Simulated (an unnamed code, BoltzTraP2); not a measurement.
## Strain and the band edges of LaAgS2 (invented, alpha-NaFeO2 type)

What does a small strain do to the gap and valleys of LaAgS2 (invented, alpha-NaFeO2 type)? The cell was relaxed beforehand at this level; its volume lies 15.8 % under that of the starting entry.

Method: DFT LDA, scalar-relativistic, plane waves, PAW, in the unnamed code.

## (1) The structure

Symmetry: R-3m, No. 166, trigonal system. Conventional cell: a = 4.198 Å, b = 4.198 Å, c = 16.658 Å, α = 90.00°, β = 90.00°, γ = 120.00°. Nearest to Ag lie 6 S at 2.76 Å. Nearest to La lie 6 S at 2.83 Å. Nearest to S lie 3 Ag at 2.76 Å and 3 La at 2.83 Å. Farther neighbours and most contacts between anions are not listed.

## (2) Tighter thresholds

The runs that follow take small differences, which need a base closer to rest than an ordinary relaxation gives.

File input.yaml:

```yaml
crystal:
  lattice:
    - [2.0987908339, 1.2117373162, 5.552648683]
    - [-2.0987908339, 1.2117373162, 5.552648683]
    - [0.0, -2.4234750426, 5.5526485935]
  atoms:
    - { symbol: Ag, position: [1.0, 0.0, 0.0] }
    - { symbol: La, position: [0.5, 0.5, 0.5] }
    - { symbol: S, position: [0.2546182379, 0.2546182379, 0.2546182379] }
    - { symbol: S, position: [0.7453817621, 0.7453817621, 0.7453817621] }
kpoints:
  mp_grid: { grid: [9, 9, 9] }
hamiltonian:
  xc: lda
scf:
  occupations: { method: fixed }
output:
  forces: true
  stress: true
  eigenvalues: true
relax:
  adjacent_minimum: "off"
  f_tol: 0.001
  max_steps: 60
  cell: { stress_tol: 0.01 }
```

On the command line:

```
dft run input.yaml --threads 2 --pin off --max-ram 5120MiB --backend cpu --events-out ev --progress --plain --runs-dir out
```

Numbers of over 12 decimals in the logs are rounded to 6 here.

Log:

```text
[...]
cell:  # Å, volume = 84.6858 Å³
    - [2.098807, 1.211747, 5.549766]
    - [-2.098807, 1.211747, 5.549766]
    - [0, -2.423494, 5.549765]
  atoms:
    - { symbol: Ag, position: [1.0, 0.0, 0.0] }
    - { symbol: La, position: [0.5, 0.5, 0.500000] }
    - { symbol: S, position: [0.254652, 0.254652, 0.254652] }
    - { symbol: S, position: [0.745348, 0.745348, 0.745348] }
[key lines of the parts left out:]
SCF converged after 6 iterations
Free energy (F): -15278.705322 eV
Fermi energy:    10.504232 eV
P = ⅓ Tr σ = -0.0012 GPa (-0.012 kbar)
```

It took 15 s on 2 threads of Intel Xeon at 2.60GHz (Ice Lake), shared host; peak memory 0.52 GiB.

Little changed from the start: no atom moved by 0.005 Å and no cell edge by 0.1 %.

Numbers from this step:

```
free energy                         : -15278.7053 eV
pressure                            : -0.001166 GPa
energy per atom                     : -3819.6763 eV
volume per atom                     : 21.17 Å³
VBM k                               : 0.1111, 0.4444, -0.3333
CBM k                               : 0.1111, 0.3333, 0.3333
gap on the ground-state mesh        : 1.924 eV
direct gap on the ground-state mesh : 1.984 eV
```

## (3) Curvature at the band edges

Central differences along 13 directions give the curvature at each extremum. Two step lengths are used, which the caption names.

File input.yaml:

```yaml
crystal:
  lattice:
    - [2.0988074848, 1.2117469297, 5.5497655187]
    - [-2.0988074848, 1.2117469297, 5.5497655187]
    - [0.0, -2.4234942693, 5.5497654291]
  atoms:
    - { symbol: Ag, position: [1.0, 0.0, 0.0] }
    - { symbol: La, position: [0.5, 0.5, 0.5] }
    - { symbol: S, position: [0.2546520149, 0.2546520149, 0.2546520149] }
    - { symbol: S, position: [0.7453479851, 0.7453479851, 0.7453479851] }
kpoints:
  mp_grid: { grid: [9, 9, 9] }
hamiltonian:
  xc: lda
scf:
  occupations: { method: gaussian, width: 0.01 }
  n_extra_bands: 10
output:
  eigenvalues: true
  eigenstates:
    kpoints:
      - [0.052825514, 0.302349188, 0.302349188]
      - [0.055497799, 0.299676903, 0.302349188]
      - [0.054368358, 0.303892032, 0.299263499]
      - [0.059891695, 0.309415369, 0.309415369]
      - [0.05580606, 0.301550553, 0.300167276]
      - [0.053624149, 0.299368642, 0.304531099]
      - [0.059711649, 0.305456142, 0.307345732]
      - [0.04971856, 0.295463053, 0.297352644]
      [... 257 more points cut here ...]
checkpoint:
  read: start.run
  write: ck
  compress: false
  write_wavefunctions: false
  write_every: 100000
```

Log:

```text
[...]
Crystal: 4 atoms, lattice volume = 84.686 Å³
Basis set: ecut = 420 eV, 1645 PW (Γ), FFT grids on a1−a3, a2−a3, a3
Bands: 31, of which v1, the nominal top of the filled ones, is band 21 counted from 1 (20 counted from 0)
Symmetry: 12 space group operations
[...]
k-points: 85 of 729
[...]
--- Band table (eV; the first three rows and the last of 85) ---
  k-point 0: bands = [... 17 lower, 9.0396, 9.1540, 9.1540, 9.8924, 12.9060, 13.2269, 13.4557, 13.4557, ... 6 higher]
  k-point 1: bands = [... 17 lower, 8.7686, 9.1968, 9.4262, 10.1506, 12.8801, 13.3087, 13.3635, 13.5391, ... 6 higher]
  k-point 2: bands = [... 17 lower, 8.4032, 8.7309, 9.7814, 10.1174, 12.6716, 13.2131, 13.3429, 13.7162, ... 6 higher]
  k-point 84: bands = [... 17 lower, 8.3946, 8.6568, 9.9291, 10.0993, 12.7653, 12.9732, 13.1816, 13.5930, ... 6 higher]
[key lines of the parts left out:]
SCF converged after 2 iterations
Free energy (F): -15278.705322 eV
Fermi energy:    11.466150 eV
```

It took 9 s on 2 threads; peak memory 0.64 GiB; 18 s of CPU time.

Numbers from this step:

```yaml
gap: 1.853 eV
least_direct_gap_at_the_extrema: 1.926 eV
```

Principal masses from central differences at 0.008 and 0.03 1/Å; none where several bands meet, where no mass tensor could be fitted or where the gap at the point is too small for a parabola. Band extrema:

| band | point | k1 | k2 | k3 | valleys in the zone | degeneracy | E - E_VBM (eV) | direct gap there (eV) | m1 (m_e) | m2 (m_e) | m3 (m_e) | DOS mass of one valley (m_e) | conductivity mass (m_e) | non-parabolicity (1/eV) |
| --- | --- | --- | --- | --- | --- | --- | --- | --- | --- | --- | --- | --- | --- | --- |
| conduction | (0.05,0.3,0.3) | 0.0528 | 0.3023 | 0.3023 | 6 | 1 | 1.853 | 1.944 | 0.343 | 0.846 | 1.24 | 0.711 | 0.612 | - |
| conduction | (0.22,0.22,0.44) | 0.2162 | 0.2162 | 0.435 | 6 | 1 | 2.05 | 3.125 | 0.437 | 0.452 | 1.02 | 0.586 | 0.547 | - |
| conduction | T | -0.5 | -0.5 | -0.5 | 1 | 1 | 2.18 | 2.367 | 0.509 | 0.509 | 0.699 | 0.566 | 0.56 | - |
| valence | (-0.76,-0.5,-0.24) | 0.2427 | -0.5 | -0.2427 | 6 | 1 | 0 | 2.22 | 0.224 | 0.9 | 1.37 | 0.651 | 0.476 | - |
| valence | (0.02,0.28,0.28) | 0.0154 | 0.2805 | 0.2805 | 6 | 1 | -0.0678 | 1.926 | 0.284 | 1.39 | 1.52 | 0.842 | 0.612 | - |

The refined gap is 1.853 eV, 71 meV under the value on the ground-state mesh, which misses an extremum. Spin–orbit coupling is left out, and with these heavy atoms it can move the edges and change the masses.

## (4) Strained cell: uniform, +0.5 %

Uniform scaling of the cell gives the volume potentials and the stiffness against it.

The cell differs from the one that the last finished run ended in (a 6.056 → 6.086 Å, b 6.056 → 6.086 Å, c 6.056 → 6.086 Å).

File input.yaml:

```yaml
crystal:
  lattice:
    - [2.1093015222, 1.2178056643, 5.5775143462]
    - [-2.1093015222, 1.2178056643, 5.5775143462]
    - [0.0, -2.4356117406, 5.5775142563]
  atoms:
    - { symbol: Ag, position: [1.0, 0.0, 0.0] }
    - { symbol: La, position: [0.5, 0.5, 0.5] }
    - { symbol: S, position: [0.2546520149, 0.2546520149, 0.2546520149] }
    - { symbol: S, position: [0.7453479851, 0.7453479851, 0.7453479851] }
kpoints:
  mp_grid: { grid: [6, 6, 6] }
hamiltonian:
  xc: lda
scf:
  occupations: { method: gaussian, width: 0.01 }
  n_extra_bands: 7
output:
  forces: true
  stress: true
  eigenvalues: true
  eigenstates:
    kpoints:
      - [-0.052825514, -0.302349188, -0.302349188]
      - [-0.302349188, -0.052825514, -0.302349188]
      - [-0.302349188, -0.302349188, -0.052825514]
      - [-0.216159851, -0.216159851, -0.434967041]
      - [-0.216159851, -0.434967041, -0.216159851]
      - [-0.434967041, -0.216159851, -0.216159851]
      - [0.5, 0.5, 0.5]
      - [-0.242687327, 0.5, 0.242687327]
      - [-0.242687327, 0.242687327, 0.5]
      - [0.5, -0.242687327, 0.242687327]
  write_potential: true
  volumetric_format: npy
relax:
  adjacent_minimum: "off"
  f_tol: 0.002
  max_steps: 30
```

Log:

```text
[...]
--- Relaxed structure (4 steps of the walk, 3 accepted, 0 SCFs on fresh bases) ---
  F+E_penalty+E_count = -15278.69966295 eV   max|allowed force component| = 4.819e-4 eV/Å
  atoms:
    - { symbol: Ag, position: [1.0, 5.551115123125783e-17, 0.0] }
    - { symbol: La, position: [0.5, 0.5, 0.5] }
    - { symbol: S, position: [0.254275, 0.254275, 0.254275] }
    - { symbol: S, position: [0.745725, 0.745725, 0.745725] }
[key lines of the parts left out:]
SCF converged after 3 iterations
Free energy (F): -15278.699663 eV
Fermi energy:    11.211643 eV
P = ⅓ Tr σ = -1.1997 GPa (-11.997 kbar)
```

It took 6.9 s on 2 threads; peak memory 0.48 GiB.

Relaxation path:

| step | energy less that of the first step (eV) | largest force component (eV/Å) |
| --- | --- | --- |
| 1 | 0.0000 | 0.0483 |
| 2 | 0.0007 | 0.0862 |
| 3 | -0.0003 | 0.0005 |
| 4 | -0.0003 | 0.0005 |

Relaxation step 2 was tried and not accepted.

The run keeps the 12 symmetry operations that it works with, so distortions that break them were not tested.

The relaxed structure:

```cif
data_structure
_symmetry_space_group_name_H-M 'P 1'
_symmetry_Int_Tables_number 1
_cell_length_a 6.0861
_cell_length_b 6.0861
_cell_length_c 6.0861
_cell_angle_alpha 40.556
_cell_angle_beta 40.556
_cell_angle_gamma 40.556
_cell_volume 85.96
loop_
_atom_site_label
_atom_site_type_symbol
_atom_site_fract_x
_atom_site_fract_y
_atom_site_fract_z
_atom_site_occupancy
Ag1 Ag 0.00000 0.00000 0.00000 1
La2 La 0.50000 0.50000 0.50000 1
S3 S 0.25427 0.25427 0.25427 1
S4 S 0.74573 0.74573 0.74573 1
```

From the run's Fermi level; bands 1 to 21 are filled. Levels at the listed points:

```csv
k1,k2,k3,band 19 (eV),band 20 (eV),band 21 (eV),band 22 (eV),band 23 (eV),band 24 (eV)
-0.0528,-0.3023,-0.3023,-3.045,-1.207,-0.9887,0.9817,1.915,2.026
-0.3023,-0.0528,-0.3023,-3.045,-1.207,-0.9887,0.9817,1.915,2.026
-0.3023,-0.3023,-0.0528,-3.045,-1.207,-0.9887,0.9817,1.915,2.026
-0.2162,-0.2162,-0.435,-2.307,-2.178,-1.946,1.151,1.653,1.9
-0.2162,-0.435,-0.2162,-2.307,-2.178,-1.946,1.151,1.653,1.9
-0.435,-0.2162,-0.2162,-2.307,-2.178,-1.946,1.151,1.653,1.9
0.5,0.5,0.5,-3.286,-1.09,-1.09,1.323,1.573,1.573
-0.2427,0.5,0.2427,-3.043,-1.27,-0.9109,1.342,1.584,1.997
-0.2427,0.2427,0.5,-3.043,-1.27,-0.9109,1.342,1.584,1.997
0.5,-0.2427,0.2427,-3.043,-1.27,-0.9109,1.342,1.584,1.997
```

The pressure is -1.20 GPa.

From the first step to the last the energy fell by 0.000 eV, and the largest move was 0.006 Å (S3 and 1 other atom alike).

## (5) Strained cell: uniform, -0.5 %

The opposite sign, so that central differences cancel the even orders.

The cell differs from the one that the last finished run ended in (a 6.086 → 6.026 Å, b 6.086 → 6.026 Å, c 6.086 → 6.026 Å).

input.yaml, as its differences from that of step 4:

```diff
@@ -2,5 +2,5 @@
   lattice:
-    - [2.1093015222, 1.2178056643, 5.5775143462]
-    - [-2.1093015222, 1.2178056643, 5.5775143462]
-    - [0.0, -2.4356117406, 5.5775142563]
+    - [2.0883134473, 1.205688195, 5.5220166911]
+    - [-2.0883134473, 1.205688195, 5.5220166911]
+    - [0.0, -2.4113767979, 5.522016602]
   atoms:
```

Log:

```text
[...]
Crystal: 4 atoms, lattice volume = 83.422 Å³
Basis set: ecut = 420 eV, 1621 PW (Γ), FFT grids on a1−a2, a2, −a2+a3
Bands: 28, of which v1, the nominal top of the filled ones, is band 21 counted from 1 (20 counted from 0)
Symmetry: 12 space group operations
[...]
k-points: 32 of 216
[...]
--- Relaxed structure (4 steps of the walk, 3 accepted, 0 SCFs on fresh bases) ---
  F+E_penalty+E_count = -15278.69937770 eV   max|allowed force component| = 3.708e-4 eV/Å
  atoms:
    - { symbol: Ag, position: [1.0, 5.551115123125783e-17, -5.551115123125783e-17] }
    - { symbol: La, position: [0.500000, 0.500000, 0.5] }
    - { symbol: S, position: [0.254979, 0.254979, 0.254979] }
    - { symbol: S, position: [0.745021, 0.745021, 0.745021] }
[key lines of the parts left out:]
SCF converged after 3 iterations
Free energy (F): -15278.699378 eV
Fermi energy:    11.692410 eV
P = ⅓ Tr σ = 1.3079 GPa (13.079 kbar)
```

It took 7 s on 2 threads; peak memory 0.48 GiB.

The steps of the relaxation:

| step | energy less that of the first step (eV) | largest force component (eV/Å) |
| --- | --- | --- |
| 1 | 0.0000 | 0.0439 |
| 2 | 0.0005 | 0.0778 |
| 3 | -0.0002 | 0.0004 |
| 4 | -0.0002 | 0.0004 |

Relaxation step 2 was tried and not accepted.

Forces are held to the 12 operations that the run works with; a distortion that breaks them can't arise in this run.

Final coordinates:

```
Ag La S
1.0
     2.08831    1.20569    5.52202
    -2.08831    1.20569    5.52202
     0.00000   -2.41138    5.52202
Ag La S
1 1 2
Direct
  0.00000 0.00000 0.00000
  0.50000 0.50000 0.50000
  0.25498 0.25498 0.25498
  0.74502 0.74502 0.74502
```

From the run's Fermi level; bands 1 to 21 are filled. Levels at the listed points:

```
     k1       k2       k3  band 19 (eV)  band 20 (eV)  band 21 (eV)  band 22 (eV)  band 23 (eV)  band 24 (eV)
-0.0528  -0.3023  -0.3023        -3.099        -1.177        -0.966        0.9503         1.958         2.062
-0.3023  -0.0528  -0.3023        -3.099        -1.177        -0.966        0.9503         1.958         2.062
-0.3023  -0.3023  -0.0528        -3.099        -1.177        -0.966        0.9503         1.958         2.062
-0.2162  -0.2162   -0.435         -2.32        -2.177        -1.979         1.173         1.664         1.938
-0.2162   -0.435  -0.2162         -2.32        -2.177        -1.979         1.173         1.664         1.938
 -0.435  -0.2162  -0.2162         -2.32        -2.177        -1.979         1.173         1.664         1.938
    0.5      0.5      0.5        -3.339         -1.06         -1.06         1.261         1.547         1.547
-0.2427      0.5   0.2427        -3.105        -1.227       -0.8634         1.324         1.602         2.063
-0.2427   0.2427      0.5        -3.105        -1.227       -0.8634         1.324         1.602         2.063
    0.5  -0.2427   0.2427        -3.105        -1.227       -0.8634         1.324         1.602         2.063
```

The pressure is 1.31 GPa.

## (6) Strained cell: along x, +0.5 %

A stretch along x gives the potentials and stresses for that axis.

The cell differs from the one that the last finished run ended in (a 6.026 → 6.059 Å, b 6.026 → 6.059 Å, c 6.026 → 6.056 Å).

input.yaml, as its differences from that of step 5:

```diff
@@ -2,5 +2,5 @@
   lattice:
-    - [2.0883134473, 1.205688195, 5.5220166911]
-    - [-2.0883134473, 1.205688195, 5.5220166911]
-    - [0.0, -2.4113767979, 5.522016602]
+    - [2.1093015222, 1.2117469297, 5.5497655187]
+    - [-2.1093015222, 1.2117469297, 5.5497655187]
+    - [0.0, -2.4234942693, 5.5497654291]
   atoms:
```

Log:

```text
[...]
Crystal: 4 atoms, lattice volume = 85.109 Å³
Basis set: ecut = 420 eV, 1653 PW (Γ), FFT grids on a1−a2, a2, −a2+a3
Bands: 28, of which v1, the nominal top of the filled ones, is band 21 counted from 1 (20 counted from 0)
Symmetry: 4 space group operations
[...]
k-points: 68 of 216
[...]
--- Relaxed structure (4 steps of the walk, 4 accepted, 0 SCFs on fresh bases) ---
  F+E_penalty+E_count = -15278.70363945 eV   max|allowed force component| = 1.131e-3 eV/Å
  atoms:
    - { symbol: Ag, position: [1.0, 5.551115123125783e-17, 0.0] }
    - { symbol: La, position: [0.5, 0.5, 0.5] }
    - { symbol: S, position: [0.253896, 0.253896, 0.255731] }
    - { symbol: S, position: [0.746104, 0.746104, 0.744269] }
[key lines of the parts left out:]
SCF converged after 3 iterations
Free energy (F): -15278.703639 eV
Fermi energy:    11.373382 eV
P = ⅓ Tr σ = -0.4491 GPa (-4.491 kbar)
```

The job ended after 14 s (2 threads; peak memory 0.53 GiB; 27 s of CPU time).

Relaxation path:

| step | energy less that of the first step (eV) | largest force component (eV/Å) |
| --- | --- | --- |
| 1 | 0.0000 | 0.0243 |
| 2 | 0.0000 | 0.0319 |
| 3 | -0.0002 | 0.0011 |
| 4 | -0.0002 | 0.0011 |

Forces are held to the 4 operations that the run works with; a distortion that breaks them can't arise in this run.

Final coordinates:

```
Ag La S
1.0
     2.10930    1.21175    5.54977
    -2.10930    1.21175    5.54977
     0.00000   -2.42349    5.54977
Ag La S
1 1 2
Direct
  0.00000 0.00000 0.00000
  0.50000 0.50000 0.50000
  0.25390 0.25390 0.25573
  0.74610 0.74610 0.74427
```

From the run's Fermi level; bands 1 to 21 are filled. Levels at the listed points:

| k1 | k2 | k3 | band 19 (eV) | band 20 (eV) | band 21 (eV) | band 22 (eV) | band 23 (eV) | band 24 (eV) |
| --- | --- | --- | --- | --- | --- | --- | --- | --- |
| -0.0528 | -0.3023 | -0.3023 | -3.058 | -1.194 | -0.9887 | 0.9692 | 1.929 | 2.035 |
| -0.3023 | -0.0528 | -0.3023 | -3.058 | -1.194 | -0.9887 | 0.9692 | 1.929 | 2.035 |
| -0.3023 | -0.3023 | -0.0528 | -3.059 | -1.214 | -0.9763 | 0.9629 | 1.917 | 2.04 |
| -0.2162 | -0.2162 | -0.435 | -2.328 | -2.172 | -1.945 | 1.152 | 1.674 | 1.899 |
| -0.2162 | -0.435 | -0.2162 | -2.311 | -2.186 | -1.962 | 1.149 | 1.651 | 1.913 |
| -0.435 | -0.2162 | -0.2162 | -2.311 | -2.186 | -1.962 | 1.149 | 1.651 | 1.913 |
| 0.5 | 0.5 | 0.5 | -3.3 | -1.094 | -1.075 | 1.298 | 1.536 | 1.577 |
| -0.2427 | 0.5 | 0.2427 | -3.058 | -1.251 | -0.9037 | 1.333 | 1.588 | 2.014 |
| -0.2427 | 0.2427 | 0.5 | -3.076 | -1.28 | -0.8898 | 1.335 | 1.587 | 2.016 |
| 0.5 | -0.2427 | 0.2427 | -3.058 | -1.251 | -0.9037 | 1.333 | 1.588 | 2.014 |

## (7) Strained cell: along x, -0.5 %

The same strain reversed: the difference of the two runs gives the linear term.

The cell differs from the one that the last finished run ended in (γ 40.7 → 40.4°; other edges change by under 0.2 %).

input.yaml, as its differences from that of step 6:

```diff
@@ -2,4 +2,4 @@
   lattice:
-    - [2.1093015222, 1.2117469297, 5.5497655187]
-    - [-2.1093015222, 1.2117469297, 5.5497655187]
+    - [2.0883134473, 1.2117469297, 5.5497655187]
+    - [-2.0883134473, 1.2117469297, 5.5497655187]
     - [0.0, -2.4234942693, 5.5497654291]
```

Log:

```text
[...]
Crystal: 4 atoms, lattice volume = 84.262 Å³
Basis set: ecut = 420 eV, 1637 PW (Γ), FFT grids on a1−a2, a2, −a2+a3
Bands: 28, of which v1, the nominal top of the filled ones, is band 21 counted from 1 (20 counted from 0)
Symmetry: 4 space group operations
[...]
k-points: 68 of 216
[...]
--- Relaxed structure (3 steps of the walk, 3 accepted, 0 SCFs on fresh bases) ---
  F+E_penalty+E_count = -15278.70356763 eV   max|allowed force component| = 1.069e-3 eV/Å
  atoms:
    - { symbol: Ag, position: [1.0, -5.551115123125783e-17, 0.0] }
    - { symbol: La, position: [0.5, 0.5, 0.5] }
    - { symbol: S, position: [0.255389, 0.255389, 0.253435] }
    - { symbol: S, position: [0.744611, 0.744611, 0.746565] }
[key lines of the parts left out:]
SCF converged after 5 iterations
Free energy (F): -15278.703568 eV
Fermi energy:    11.530063 eV
P = ⅓ Tr σ = 0.4799 GPa (4.799 kbar)
```

Wall time 11 s (2 threads); peak memory 0.49 GiB; 21 s of CPU time.

No atom moved by 0.005 Å in the relaxation.

From the run's Fermi level; bands 1 to 21 are filled. Levels at the listed points:

```
     k1       k2       k3  band 19 (eV)  band 20 (eV)  band 21 (eV)  band 22 (eV)  band 23 (eV)  band 24 (eV)
-0.0528  -0.3023  -0.3023        -3.088        -1.195        -0.969        0.9602          1.94         2.051
-0.3023  -0.0528  -0.3023        -3.088        -1.195        -0.969        0.9602          1.94         2.051
-0.3023  -0.3023  -0.0528        -3.087        -1.173       -0.9829        0.9659         1.954         2.046
-0.2162  -0.2162   -0.435        -2.301        -2.187        -1.984          1.17         1.639         1.938
-0.2162   -0.435  -0.2162        -2.321        -2.171        -1.966         1.174         1.664         1.922
 -0.435  -0.2162  -0.2162        -2.321        -2.171        -1.966         1.174         1.664         1.922
    0.5      0.5      0.5        -3.329         -1.08        -1.059         1.284          1.54         1.582
-0.2427      0.5   0.2427        -3.093         -1.25       -0.8747          1.33         1.596         2.043
-0.2427   0.2427      0.5        -3.075         -1.22       -0.8897         1.329         1.596         2.041
    0.5  -0.2427   0.2427        -3.093         -1.25       -0.8747          1.33         1.596         2.043
```

[end of part 1 of 2]

[Launcher and loader lines and one remark on files are left out of these logs.]

[Logs are printed without paths, hosts, clocks, repeated set-up lines and the standing remarks that a program may print on its own settings, such as how far it seeks lower states.]

[Hosts, paths, dates, database ids (printed as entryN), source tags and the programs' standing remarks are cut or masked in the printed files.]
